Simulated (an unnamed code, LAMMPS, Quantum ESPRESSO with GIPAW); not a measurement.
# 31P and 7Li NMR of a model of phosphate glass

Wanted: shifts and quadrupolar couplings for each kind of site, and the spectra that follow. The system is a phosphate glass of 46 atoms, P8Li12O26. Measured values for like units in real glasses exist for 31P in Q1 and 31P in Q2; they stand at the end.

## Step 1: Making the glass

A disordered network takes many picoseconds of dynamics to form, which is cheap only with a classical potential.

4 P2O5 and 6 Li2O are placed at random in a cube, melted at 2200 K and cooled at 50 K/ps under a pair potential with partial charges, then annealed from 600 K and put through a short minimisation. The parameters are a working set for making starting structures, not a validated force field for this composition.

glass.data

```
glass

46 atoms
3 atom types

0 8.0000 xlo xhi
0 8.0000 ylo yhi
0 8.0000 zlo zhi

Masses

1 30.974 # P
2 6.940 # Li
3 15.999 # O

Atoms # charge

1 1 3.0000 6.6795 7.7095 0.7733
2 1 3.0000 2.6710 2.3936 4.7740
3 1 3.0000 4.3910 7.9088 4.9244
4 1 3.0000 3.4341 7.8552 6.5411
5 1 3.0000 3.1323 4.8445 6.9221
6 1 3.0000 3.2797 6.0977 3.0059
7 1 3.0000 2.1448 0.4563 3.0397
8 1 3.0000 4.7513 7.2851 1.5092
9 2 0.6000 2.0490 4.0182 3.7916
10 2 0.6000 5.8404 5.3908 0.4635
11 2 0.6000 0.3762 1.9059 0.2084
12 2 0.6000 4.5353 2.4737 5.4140
13 2 0.6000 1.0978 7.9631 0.8544
14 2 0.6000 0.2967 5.9850 4.5958
15 2 0.6000 5.6847 1.4611 6.3388
16 2 0.6000 0.9621 2.1368 2.4923
17 2 0.6000 7.7709 0.9870 3.7974
18 2 0.6000 5.3203 5.2338 4.6699
19 2 0.6000 0.8624 6.0152 1.9026
20 2 0.6000 1.0164 3.9679 7.5477
21 3 -1.2000 6.9833 2.0927 1.2584
22 3 -1.2000 3.8639 2.8946 1.6609
23 3 -1.2000 7.9206 4.3263 1.9718
24 3 -1.2000 2.4416 7.9190 4.8356
[... 19 lines left out ...]
44 3 -1.2000 1.9267 4.2828 1.4619
45 3 -1.2000 4.1560 6.0932 5.8612
46 3 -1.2000 5.1547 5.3056 2.2497
```

in.glass

```
units metal
atom_style charge
boundary p p p
read_data glass.data
pair_style hybrid/overlay coul/dsf 0.25 8.0 pedone 5.5
pair_coeff * * coul/dsf
pair_coeff 1 1 pedone 0 1 1 20 # P-P
pair_coeff 1 2 pedone 0 1 1 20 # P-Li
pair_coeff 1 3 pedone 0.831326 2.585833 1.80079 1 # P-O
pair_coeff 2 2 pedone 0 1 1 20 # Li-Li
pair_coeff 2 3 pedone 0.001114 3.429506 2.68136 1 # Li-O
pair_coeff 3 3 pedone 0.042395 1.379316 3.618701 22 # O-O
neigh_modify every 1 delay 0 check yes one 4000
minimize 1e-6 1e-6 300 3000
reset_timestep 0
timestep 0.001
velocity all create 2200 6524 mom yes rot yes
thermo_style custom step temp pe press vol density
thermo 5000
fix 1 all nvt temp 2200 2200 0.1
run 20000
unfix 1
timestep 0.002
thermo 1583
dump 1 all custom 3800 quench.dump id type xs ys zs
dump_modify 1 sort id
fix 2 all nvt temp 2200 300 0.1
run 19000
unfix 2
undump 1
thermo 2500
fix 3 all npt temp 600 300 0.1 iso 1.0 1.0 1.0
run 15000
unfix 3
fix 4 all box/relax iso 0.0
minimize 1e-10 1e-8 2000 20000
write_dump all custom final.dump id type xs ys zs modify sort id
```

Command:

```bash
$ lmp -in in.glass -log none -nocite
```

Numbers of over 12 decimals in the logs are rounded to 6 here.

The log of the run:

```text
LAMMPS
  orthogonal box = (0 0 0) to (8 8 8)
  46 atoms
   Step          Temp          E_pair         E_mol          TotEng         Press
         0   0             -217.86531      0             -217.86531      480965.05
        94   0             -713.36814      0             -713.36814      32097.398
Minimization stats:
  Stopping criterion = energy tolerance
  Energy initial, next-to-last, final =
     -217.865314447759  -713.367937184843  -713.368135859682
   Step          Temp          PotEng         Press          Volume        Density
         0   2200          -713.36814      58793.569      512            2.4228495
      5000   2384.6115     -707.17632      74365.437      512            2.4228495
     10000   1810.6021     -702.60169      135140.49      512            2.4228495
     15000   2305.8324     -707.38917      114692.88      512            2.4228495
     20000   2532.1382     -702.85474      146761.42      512            2.4228495
   Step          Temp          PotEng         Press          Volume        Density
     20000   2532.1382     -702.85474      146761.42      512            2.4228495
     20579   2531.3764     -706.58701      63806.676      512            2.4228495
     22162   2125.9345     -705.79441      41782.991      512            2.4228495
     23745   1551.6902     -705.69208      84477.561      512            2.4228495
     25328   1663.7645     -709.2463       96950.17       512            2.4228495
     26911   1727.227      -711.32451      40060.085      512            2.4228495
     28494   1482.0618     -711.29864      70612.448      512            2.4228495
     30077   1081.8862     -712.4431       99624.237      512            2.4228495
     31660   1048.6607     -712.23565      78492.051      512            2.4228495
     33243   763.82572     -713.03048      70228.933      512            2.4228495
     34826   700.72484     -715.84498      58937.39       512            2.4228495
     36409   490.05044     -715.6778       93624.321      512            2.4228495
     37992   325.39318     -717.40055      57255.17       512            2.4228495
     39000   277.83253     -718.58064      60007.299      512            2.4228495
   Step          Temp          PotEng         Press          Volume        Density
     39000   277.83253     -718.58064      60007.299      512            2.4228495
     40000   495.32919     -716.7772       6034.6334      598.60365      2.0723211
     42500   523.08556     -717.20713      7316.0294      599.03557      2.0708269
     45000   541.76402     -718.1263       4748.8996      604.36534      2.0525647
     47500   407.69469     -718.86299      9252.8574      604.21842      2.0530638
     50000   308.73492     -718.68487     -10563.351      605.99115      2.0470579
     52500   318.3169      -719.36416      4678.2914      606.47341      2.0454301
     54000   264.15572     -719.02143      18250.701      603.83691      2.0543609
WARNING: Energy due to 1 extra global DOFs will be included in minimizer energies
   Step          Temp          PotEng         Press          Volume        Density
     54000   264.15572     -719.02143      18250.701      603.83691      2.0543609
     54028   264.15572     -719.05933      8379.7709      606.72541      2.0445805
Minimization stats:
  Stopping criterion = energy tolerance
  Energy initial, next-to-last, final =
     -719.021427218519  -719.059330910609  -719.059330931103
```

## Step 2: Relaxing the model

Shieldings move by ppm for hundredths of an ångström, so the atoms must first be relaxed by DFT. Cell and atoms are free.

This step: DFT, PBE, plane waves, PAW, scalar-relativistic, relaxation; PAW set soft_1 (unnamed code).

input.yaml

```yaml
crystal:
  lattice:
    - [8.4657231521, 0.0, 0.0]
    - [0.0, 8.4657231521, 0.0]
    - [0.0, 0.0, 8.4657231521]
  atoms:
    - { symbol: P, position: [0.755246, 0.226481, 0.164114] }
    - { symbol: P, position: [0.0833, 0.370261, 0.803048] }
    - { symbol: P, position: [0.758886, 0.720829, 0.413717] }
    - { symbol: P, position: [0.744617, 0.978773, 0.675489] }
    - { symbol: P, position: [0.08708, 0.747631, 0.248629] }
    - { symbol: P, position: [0.441052, 0.99652, 0.874898] }
    - { symbol: P, position: [0.440328, 0.229403, 0.360486] }
    - { symbol: P, position: [0.754457, 0.495377, 0.920922] }
    - { symbol: Li, position: [0.440166, 0.867859, 0.261153] }
    - { symbol: Li, position: [0.246381, 0.70644, 0.841144] }
    - { symbol: Li, position: [0.101657, 0.035419, 0.755647] }
    - { symbol: Li, position: [0.322176, 0.331716, 0.021797] }
    - { symbol: Li, position: [0.930269, 0.256299, 0.493703] }
    - { symbol: Li, position: [0.672215, 0.826443, 0.10927] }
    - { symbol: Li, position: [0.333896, 0.893607, 0.533384] }
    - { symbol: Li, position: [0.418293, 0.446469, 0.707986] }
    - { symbol: Li, position: [0.186761, 0.096147, 0.099627] }
    - { symbol: Li, position: [0.669104, 0.379958, 0.598785] }
    - { symbol: Li, position: [0.094242, 0.36784, 0.243785] }
    - { symbol: Li, position: [0.893195, 0.894648, 0.997047] }
    - { symbol: O, position: [0.746135, 0.363454, 0.049415] }
    - { symbol: O, position: [0.310623, 0.26954, 0.247455] }
    - { symbol: O, position: [0.918895, 0.450781, 0.833267] }
    - { symbol: O, position: [0.595814, 0.235162, 0.257751] }
    - { symbol: O, position: [0.888735, 0.933327, 0.76682] }
    - { symbol: O, position: [0.092891, 0.246668, 0.926915] }
    - { symbol: O, position: [0.615085, 0.726279, 0.310583] }
    - { symbol: O, position: [0.195492, 0.783725, 0.384569] }
    - { symbol: O, position: [0.588452, 0.962244, 0.770843] }
    - { symbol: O, position: [0.420448, 0.167768, 0.89765] }
    - { symbol: O, position: [0.755208, 0.148389, 0.613072] }
    - { symbol: O, position: [0.302197, 0.921424, 0.790224] }
    - { symbol: O, position: [0.087674, 0.291205, 0.643662] }
    - { symbol: O, position: [0.772748, 0.655692, 0.993528] }
    - { symbol: O, position: [0.908217, 0.754663, 0.318859] }
    - { symbol: O, position: [0.737596, 0.865838, 0.528794] }
    - { symbol: O, position: [0.766246, 0.058452, 0.093188] }
    - { symbol: O, position: [0.898655, 0.241969, 0.264716] }
    - { symbol: O, position: [0.219166, 0.490724, 0.813784] }
    - { symbol: O, position: [0.09473, 0.871349, 0.123376] }
    - { symbol: O, position: [0.45208, 0.329068, 0.504855] }
    - { symbol: O, position: [0.105626, 0.584958, 0.184614] }
    - { symbol: O, position: [0.437691, 0.053924, 0.399537] }
    - { symbol: O, position: [0.460325, 0.907221, 0.030431] }
    - { symbol: O, position: [0.789815, 0.575136, 0.502833] }
    - { symbol: O, position: [0.612002, 0.482082, 0.816439] }
  symmetry: { detect: false }
kpoints:
  mp_grid: { grid: [2, 2, 2] }
scf:
  occupations: { method: fermi_dirac, width: 0.05 }
hamiltonian:
  xc: pbe
  pseudopotentials: { kind: paw, paw: { folder: soft_1 } }
output:
  forces: true
  stress: true
relax:
  f_tol: 0.04
  max_steps: 100
  escape_saddle: false
  cell: { stress_tol: 0.4, fix: [] }
```

Command:

```bash
$ dft run input.yaml --threads 4 --pin off --max-ram 14336MiB --backend cpu --events-out ev --progress --plain --runs-dir out
```

The log of the run:

```text
Engine: dft, aarch64-unknown-linux-gnu
Pseudopotentials: kind: paw
Pseudopotential: P, paw, valence charge 5, recommended cutoff 420 eV (normal), soft_1/P.paw
Pseudopotential: Li, paw, valence charge 3, recommended cutoff 420 eV (normal), soft_1/Li.paw
Pseudopotential: O, paw, valence charge 6, recommended cutoff 420 eV (normal), soft_1/O.paw
Functional definition: PBE
  parameter kappa = 0.804
  parameter beta = 0.066725
  exchange = pbe_x(kappa = kappa, mu = beta*pi^2/3)
  correlation = pbe_c(beta = beta)
Crystal: 46 atoms, lattice volume = 606.725 Å³
Basis set: ecut = 420 eV, 11837 PW (Γ), exchange–correlation on 120×120×120 points (8 copies of the dense FFT grid, shifted against one another)
Bands: 162, of which v1, the nominal top of the filled ones, is band 116 counted from 1 (115 counted from 0)
Symmetry: 1 space group operations
k-points: 8
Non-local potential: P, projectors of the file, l = 0: 2, l = 1: 2, l = 2: 1
Non-local potential: Li, projectors of the file, l = 0: 3, l = 1: 2, l = 2: 1
Non-local potential: O, projectors of the file, l = 0: 2, l = 1: 2, l = 2: 1
PAW form: soft (Blöchl's): semilocal exchange-correlation on the pseudo side does not see the compensation charge
PAW one-centre angular grid: P, 110 points (default); XC on 64 Gauss nodes
PAW one-centre angular grid: Li, 110 points (default); XC on 96 Gauss nodes
PAW one-centre angular grid: O, 110 points (default); XC on 64 Gauss nodes
Initial density: superposition of atomic densities (chi_scale 0.1, normalization cell, long waves kept (reshape's long-wave potential 0.48 eV rms))
Initial wavefunctions: pseudopotential atomic-orbital guess
Functional: x = pbe(κ = 0.804, μ = 0.219515), c = pbe(β = 0.066725)
SCF iter   1: F=—  HF=-23313.903616 eV  |F-HF|=—  |Δ(HF+E_count)|=         —  Δρ=1.13e-1  dr2=8.38e1  ethr=3.10e-3  ⟨swp⟩=6.0  Hψ=5954  notcnv=0  defer=250
preconditioner: auto → Resta (q_TF=auto, 2.324 Å⁻¹)  ε∞=2.7  [insulator: Δε(μ)=4.790 eV  Ē_g=16.832 eV  σ=0.050 eV  W_gap=1.00  n_scr=122 (ndim 8)  ℏωp=21.7 eV  f_vac=0.050  D(μ)=0.00/eV (n_scr^D=0)  ε∞_Penn≈2.7]
SCF iter   2: F=—  HF=-23291.756419 eV  |F-HF|=—  |Δ(HF+E_count)|=    2.21e1  Δρ=4.29e-2  dr2=7.56e0  ethr=3.10e-3  ⟨swp⟩=5.0  Hψ=2943  notcnv=0  defer=329
SCF iter   3: F=—  HF=-23290.364540 eV  |F-HF|=—  |Δ(HF+E_count)|=    1.39e0  Δρ=1.93e-2  dr2=2.42e0  ethr=3.10e-3  ⟨swp⟩=3.0  Hψ=1558  notcnv=0  defer=327
SCF iter   4: F=—  HF=-23290.041604 eV  |F-HF|=—  |Δ(HF+E_count)|=   3.23e-1  Δρ=6.55e-3  dr2=2.15e-1  ethr=1.04e-3  ⟨swp⟩=5.6  Hψ=2143  notcnv=0  defer=326
SCF iter   5: F=—  HF=-23290.023339 eV  |F-HF|=—  |Δ(HF+E_count)|=   1.83e-2  Δρ=2.17e-3  dr2=2.59e-2  ethr=9.27e-5  ⟨swp⟩=3.9  Hψ=2266  notcnv=0  defer=323
SCF iter   6: F=—  HF=-23290.040398 eV  |F-HF|=—  |Δ(HF+E_count)|=   1.71e-2  Δρ=7.34e-4  dr2=3.74e-3  ethr=1.12e-5  ⟨swp⟩=2.6  Hψ=1700  notcnv=0  defer=323
SCF iter   7: F=—  HF=-23290.043376 eV  |F-HF|=—  |Δ(HF+E_count)|=   2.98e-3  Δρ=4.92e-4  dr2=1.18e-3  ethr=1.61e-6  ⟨swp⟩=2.6  Hψ=1910  notcnv=0  defer=323
SCF iter   8: F=—  HF=-23290.043531 eV  |F-HF|=—  |Δ(HF+E_count)|=   1.55e-4  Δρ=9.63e-5  dr2=5.85e-5  ethr=5.10e-7  ⟨swp⟩=2.4  Hψ=1674  notcnv=0  defer=323
SCF iter   9: F=—  HF=-23290.043191 eV  |F-HF|=—  |Δ(HF+E_count)|=   3.40e-4  Δρ=6.96e-5  dr2=2.28e-5  ethr=2.52e-8  ⟨swp⟩=3.0  Hψ=2501  notcnv=0  defer=323
SCF iter  10: F=—  HF=-23290.043191 eV  |F-HF|=—  |Δ(HF+E_count)|=   8.29e-8  Δρ=1.61e-5  dr2=1.53e-6  ethr=9.82e-9  ⟨swp⟩=2.0  Hψ=1805  notcnv=0  defer=323
SCF iter  11: F=—  HF=-23290.043192 eV  |F-HF|=—  |Δ(HF+E_count)|=   1.36e-6  Δρ=8.69e-6  dr2=3.68e-7  ethr=6.60e-10  ⟨swp⟩=2.8  Hψ=1898  notcnv=0  defer=323
SCF iter  12: F=-23290.043193 eV  HF=-23290.043193 eV  |F-HF|=5.49e-8  |Δ(HF+E_count)|=   2.46e-7  Δρ=2.35e-6  dr2=3.37e-8  ethr=4.31e-11  ⟨swp⟩=5.4  Hψ=4180  notcnv=0
[...]
E_xc         = -2581.330414
  E_vxc        = -3039.453815  (∫ρ·V_xc dr)
  E_paw        = -8996.332104  (= ΣΔE_a)
  E_vpaw       = -1414.820513  (= ΣTr[D̂ρ^β])
  E_aug_tail   = 0.023465  (compensation charges beyond the density's cutoff)
  E_ewald      = -8335.153482
  E_smearing   = -0.000000  (= −TS)
  E_closure    = -0.000000  (closes the sum)
  Σ components = -23294.760805   (vs F -23294.760805, Δ=0.00e0)
--- Forces (eV/Å), atoms counted from 1 ---
  atom   1  P     -0.00124219    -0.00068539     0.00485950
  atom   2  P     -0.00917431     0.00888089    -0.00228725
  atom   3  P     -0.00915381    -0.00344055     0.00174958
  atom   4  P      0.01701183     0.01941438    -0.00089523
  atom   5  P      0.01040250     0.01702289    -0.02052648
  atom   6  P      0.00868555    -0.00806628     0.02649406
  atom   7  P      0.00315233     0.00843802    -0.01148203
  atom   8  P      0.00077365    -0.00640652     0.00576123
  atom   9  Li    -0.00063010     0.00211084    -0.00837183
  atom  10  Li    -0.00471981     0.00555868    -0.00474772
  atom  11  Li    -0.00172039     0.00397727     0.01163754
  atom  12  Li    -0.00368579    -0.00280497    -0.00012869
  atom  13  Li     0.00844723     0.00174228     0.00014877
  atom  14  Li    -0.00225679     0.00182518    -0.00049003
[...]
atom  42  O     -0.01069704    -0.00276156    -0.00209423
  atom  43  O     -0.02264237    -0.01044735    -0.00582489
  atom  44  O      0.00648829     0.00022724    -0.01122235
  atom  45  O      0.00188099    -0.00774251    -0.00627181
  atom  46  O     -0.00004271     0.00162228    -0.00389578
  max |Σ_I F_I| component: 8.93e-6 eV/Å
--- Stress (GPa, compression-positive) ---
       -0.132064      -0.013176      -0.081708
       -0.013186      -0.275450       0.074382
       -0.081680       0.074397      -0.080330
  P = ⅓ Tr σ = -0.1626 GPa (-1.626 kbar)
--- Relaxed structure (23 steps of the walk, 21 accepted, 1 SCFs on fresh bases) ---
  F+E_penalty+E_count = -23294.76080511 eV   max|allowed force component| = 2.649e-2 eV/Å   (the final SCF, on the basis selected at the relaxed cell)
  cell:  # Å, volume = 558.7119 Å³
    - [8.375971, -0.00924994, -0.141625]
    - [-0.00924994, 7.829159, 0.230555]
    - [-0.141625, 0.230555, 8.529148]
  atoms:
    - { symbol: P, position: [0.785139, 0.202133, 0.194582] }
    - { symbol: P, position: [0.089363, 0.377642, 0.843473] }
    - { symbol: P, position: [0.767471, 0.718781, 0.411543] }
    - { symbol: P, position: [0.750324, 0.991594, 0.670370] }
    - { symbol: P, position: [0.092150, 0.720570, 0.255346] }
    - { symbol: P, position: [0.422950, 1.000718, 0.818877] }
    - { symbol: P, position: [0.448574, 0.227388, 0.334514] }
    - { symbol: P, position: [0.764089, 0.514134, 0.944126] }
    - { symbol: Li, position: [0.426008, 0.807972, 0.359305] }
    - { symbol: Li, position: [0.233783, 0.737111, 0.927104] }
    - { symbol: Li, position: [0.079578, 0.068352, 0.779623] }
    - { symbol: Li, position: [0.428266, 0.368755, -0.046732] }
    - { symbol: Li, position: [0.913466, 0.328597, 0.503371] }
    - { symbol: Li, position: [0.625319, 0.845420, 0.094875] }
    - { symbol: Li, position: [0.235190, 0.942856, 0.515099] }
    - { symbol: Li, position: [0.310643, 0.345969, 0.636853] }
    - { symbol: Li, position: [0.261404, 0.047833, 0.101347] }
    - { symbol: Li, position: [0.631979, 0.390978, 0.619204] }
    - { symbol: Li, position: [0.120650, 0.319609, 0.183893] }
    - { symbol: Li, position: [0.902003, 0.891910, 1.003582] }
    - { symbol: O, position: [0.772129, 0.382533, 0.094574] }
    - { symbol: O, position: [0.363987, 0.274811, 0.174440] }
    - { symbol: O, position: [0.926364, 0.486396, 0.853108] }
    - { symbol: O, position: [0.639851, 0.218417, 0.307839] }
    - { symbol: O, position: [0.890744, 0.937684, 0.777775] }
    - { symbol: O, position: [0.090633, 0.225901, 0.966384] }
    - { symbol: O, position: [0.620067, 0.730754, 0.303753] }
    - { symbol: O, position: [0.209611, 0.760983, 0.389061] }
    - { symbol: O, position: [0.582681, 0.926245, 0.741736] }
    - { symbol: O, position: [0.422929, 0.194336, 0.801118] }
    - { symbol: O, position: [0.746402, 0.178171, 0.619809] }
    - { symbol: O, position: [0.273619, 0.924758, 0.734676] }
    - { symbol: O, position: [0.086412, 0.306425, 0.677253] }
    - { symbol: O, position: [0.768007, 0.690680, 1.003054] }
[...]
- { symbol: O, position: [0.082492, 0.536389, 0.219938] }
    - { symbol: O, position: [0.395553, 0.046017, 0.388969] }
    - { symbol: O, position: [0.425542, 0.922332, -0.011324] }
    - { symbol: O, position: [0.794723, 0.552804, 0.506169] }
    - { symbol: O, position: [0.622415, 0.468994, 0.840601] }
[key lines of the parts left out:]
SCF converged after 5 iterations
Free energy (F): -23294.760805 eV
Fermi energy:    4.650761 eV
```

Run time: 6 min. Hardware: 4 threads of Arm Neoverse V1, shared host; peak memory 2.3 GiB; 23 min of CPU time.

Relaxation path (22 of 24):

```tsv
step	energy less that of the first step (eV)	largest force component (eV/Å)	pressure (GPa)	volume (Å³)
1	0.0000	5.4804	3.07	606.73
2	-2.3263	3.7079	1.73	589.11
3	-3.5706	1.1090	0.19	574.36
4	-3.8606	0.5784	0.15	568.78
5	-4.1002	0.4206	-0.13	566.10
6	-4.2572	0.3220	-0.04	562.72
8	-4.3884	0.2949	-0.11	561.37
9	-4.4682	0.1756	0.05	560.05
10	-4.5166	0.2286	-0.09	561.60
11	-4.5795	0.2198	-0.11	562.44
12	-4.6320	0.1780	-0.02	562.39
13	-4.6541	0.3397	-0.11	562.42
14	-4.6224	0.5081	0.08	562.42
15	-4.6872	0.1434	-0.04	561.76
16	-4.7152	0.0889	0.03	560.54
17	-4.7218	0.1258	-0.27	560.53
19	-4.7329	0.2341	0.26	559.46
20	-4.7430	0.1664	-0.07	558.79
21	-4.7468	0.1086	-0.05	558.45
22	-4.7494	0.0470	0.03	558.40
23	-4.7501	0.0264	-0.02	558.71
24*	-4.7176	0.0265	-0.16	558.71
```

Relaxation steps marked * repeat the geometry before them on a plane-wave basis chosen anew for their cell, so energy and pressure can jump there. Other such steps can lie between the rows shown. Relaxation steps 14, 18 were tried and not accepted.

```tsv
cell as run	before	after	change
a (Å)	8.466	8.377	-1.0 %
b (Å)	8.466	7.833	-7.5 %
c (Å)	8.466	8.533	+0.8 %
α (°)	90.00	86.76	-3.6 %
β (°)	90.00	91.92	+2.1 %
γ (°)	90.00	90.16	+0.2 %
volume (Å³/atom)	13.19	12.15	-7.9 %
```

The atoms that moved most (Å, as changes of fractional coordinates times the final cell):

```tsv
atom	dx	dy	dz	length
Li16	-0.891	-0.802	-0.615	1.347
Li12	0.898	0.273	-0.591	1.109
Li9	-0.132	-0.446	0.825	0.947
Li15	-0.825	0.382	-0.131	0.918
O30	0.034	0.186	-0.818	0.839
Li10	-0.118	0.260	0.742	0.795
O22	0.457	0.024	-0.629	0.778
Li17	0.625	-0.379	-0.007	0.731
```

[end of part 1 of 3]

[Banner, clock, file and message-heading lines were taken out of the pw.x and gipaw.x logs.]

[Logs are printed without paths, hosts, clocks, repeated set-up lines and the standing remarks that a program may print on its own settings, such as how far it seeks lower states.]

[Hosts, paths, dates, database ids (printed as entryN), source tags and the programs' standing remarks are cut or masked in the printed files.]

[Where a shifted k mesh is named, it is that of the shielding runs; field gradients and relaxations by the unnamed code can have run on the unshifted mesh.]

[This study's Quantum ESPRESSO runs used a patched development version (8.0dev).]
